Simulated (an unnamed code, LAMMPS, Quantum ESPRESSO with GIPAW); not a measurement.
# From local structure to NMR parameters in Zr12O24

The model is an amorphous zirconia of 36 atoms, Zr12O24, relaxed by DFT.

```xyz
36
Lattice="7.7115 -0.1328 0.0752 -0.1328 7.7002 -0.1058 0.0752 -0.1058 7.8098" Properties=species:S:1:pos:R:3 pbc="T T T"
Zr    7.7007    1.8321    5.0929
Zr    4.0301    5.8389    1.0541
Zr    6.1523    6.5961    3.4414
Zr    1.8968    5.1615    3.7072
Zr    5.3037    1.0178    0.2009
Zr    1.6511    0.6960    2.0867
Zr    7.1420    4.0405    1.4026
Zr    4.2173    2.8865    2.9813
Zr    3.2831    0.4661    5.5814
Zr    2.2794    3.0738   -0.0313
Zr    0.1233    6.2621    6.7282
Zr    5.0679    4.1505    5.9157
O     3.2888    1.7012    1.2730
O     5.7322    2.5244    1.5698
O     0.7168    7.4135    0.4341
O     5.4403    7.3405    1.5858
O     6.8281    0.6144    6.6294
O     0.8483    3.6582    4.4410
O     0.0757    0.5872    3.5552
O     0.8133    4.4627    7.5121
O     6.0137    5.0637   -0.0952
O     0.1785    5.5582    2.5892
O     2.8661    1.5763    3.8332
O     3.5339    4.5593    7.2690
O     4.2597    2.1407    6.6584
O     6.4695    5.5643    5.2337
O     3.6730    4.3423    4.5018
O     0.7662    2.5434    1.3699
O     5.8498    2.7361    4.6064
O     5.3503    4.9013    2.4869
O     4.8012   -0.2326    4.5267
O     2.6917    6.7311    2.3647
O     2.8861    4.1816    2.0016
O     1.6411    1.7381    6.3163
O     1.6685    6.5791    5.3001
O     3.8989    7.2131    7.2646
```

Atoms are numbered through the whole cell, in this order.

```csv
atom,surroundings,mean bond (Å),bridge angle (°)
O13,O on 4 (ZrZrZrZr),2.223,-
O14,O on 3 (ZrZrZr),2.086,-
O15,bridging Zr-O-Zr,1.980,176
O16,O on 3 (ZrZrZr),2.099,-
O17,O on 3 (ZrZrZr),2.217,-
O18,bridging Zr-O-Zr,1.979,171
O19,O on 3 (ZrZrZr),2.111,-
O20,O on 3 (ZrZrZr),2.122,-
O21,O on 4 (ZrZrZrZr),2.267,-
O22,O on 3 (ZrZrZr),2.113,-
O23,O on 3 (ZrZrZr),2.160,-
O24,O on 3 (ZrZrZr),2.064,-
O25,O on 4 (ZrZrZrZr),2.253,-
O26,O on 3 (ZrZrZr),2.117,-
O27,O on 3 (ZrZrZr),2.094,-
O28,O on 3 (ZrZrZr),2.136,-
O29,O on 3 (ZrZrZr),2.168,-
O30,O on 4 (ZrZrZrZr),2.224,-
O31,bridging Zr-O-Zr,1.978,174
O32,O on 3 (ZrZrZr),2.120,-
O33,O on 4 (ZrZrZrZr),2.230,-
O34,O on 3 (ZrZrZr),2.119,-
O35,O on 3 (ZrZrZr),2.150,-
O36,O on 3 (ZrZrZr),2.132,-
```

Q: Estimate the NMR parameters of these atoms (PBE; GIPAW shieldings, PAW field gradients).

σ_iso holds no macroscopic shape term. C_Q is for 17O.

| atom | σ_iso (ppm) | span (ppm) | C_Q (MHz) | η_Q |
| --- | --- | --- | --- | --- |
| O13 | -124.4 | 174.9 | -1.24 | 0.05 |
| O14 | -182.6 | 88.3 | 1.22 | 0.81 |
| O15 | -323.5 | 851.4 | 1.46 | 0.79 |
| O16 | -182.0 | 239.9 | 0.71 | 0.79 |
| O17 | -233.4 | 533.7 | 2.59 | 0.99 |
| O18 | -316.6 | 781.4 | 1.56 | 0.88 |
| O19 | -190.9 | 228.6 | 1.25 | 0.53 |
| O20 | -225.8 | 140.0 | 1.16 | 0.82 |
| O21 | -119.9 | 225.1 | 0.99 | 0.16 |
| O22 | -214.0 | 354.7 | 1.81 | 0.55 |
| O23 | -233.4 | 352.3 | 2.23 | 0.59 |
| O24 | -234.0 | 61.3 | 0.72 | 0.48 |
| O25 | -132.1 | 227.0 | -1.80 | 0.65 |
| O26 | -214.8 | 246.3 | 1.63 | 0.82 |
| O27 | -222.0 | 363.7 | 1.47 | 0.86 |
| O28 | -210.1 | 186.0 | -1.18 | 0.95 |
| O29 | -239.4 | 333.9 | -2.99 | 0.93 |
| O30 | -118.8 | 146.5 | -1.00 | 0.86 |
| O31 | -320.3 | 835.7 | 1.53 | 0.97 |
| O32 | -228.8 | 329.2 | 1.89 | 0.54 |
| O33 | -119.7 | 189.9 | 1.26 | 0.84 |
| O34 | -233.4 | 332.3 | 2.17 | 0.20 |
| O35 | -192.2 | 144.2 | 1.15 | 0.49 |
| O36 | -209.5 | 114.3 | -1.70 | 0.10 |

A cell this small, quenched at 20 K/ps, samples local units but gives no reliable shares of them. In tests on four oxide crystals this set-up gave field gradients 4 to 9 % above those of a second PAW code at oxygen, and 6 % below at Al in corundum. Semilocal functionals place the empty d states of Zr too low, which deshields neighbouring O and F too much. The k mesh (2×2×2, shifted) is coarse and was not converged for this cell. The reference line of 17O has a scatter of 5.0 ppm.

Source: calculation with the unnamed code and Quantum ESPRESSO with GIPAW.

Measured cost of this study's runs, whether or not they are used above (PBE, ZrO2, 36 atoms, k-mesh 2×2×2), on shared hosts:

| program | run | cutoff | hardware | wall time |
| --- | --- | --- | --- | --- |
| unnamed code | SCF and fields at the nuclei | 420 eV | 4 threads of Intel Xeon Platinum 8259CL at 2.50GHz (Skylake/Cascade Lake) | 24 s |

Each time is that of one step. Some steps read the files of earlier runs, which need not all be listed here.

[Logs are printed without paths, hosts, clocks, repeated set-up lines and the standing remarks that a program may print on its own settings, such as how far it seeks lower states.]

[Hosts, paths, dates, database ids (printed as entryN), source tags and the programs' standing remarks are cut or masked in the printed files.]

[Where a shifted k mesh is named, it is that of the shielding runs; field gradients and relaxations by the unnamed code can have run on the unshifted mesh.]

[This study's Quantum ESPRESSO runs used a patched development version (8.0dev).]
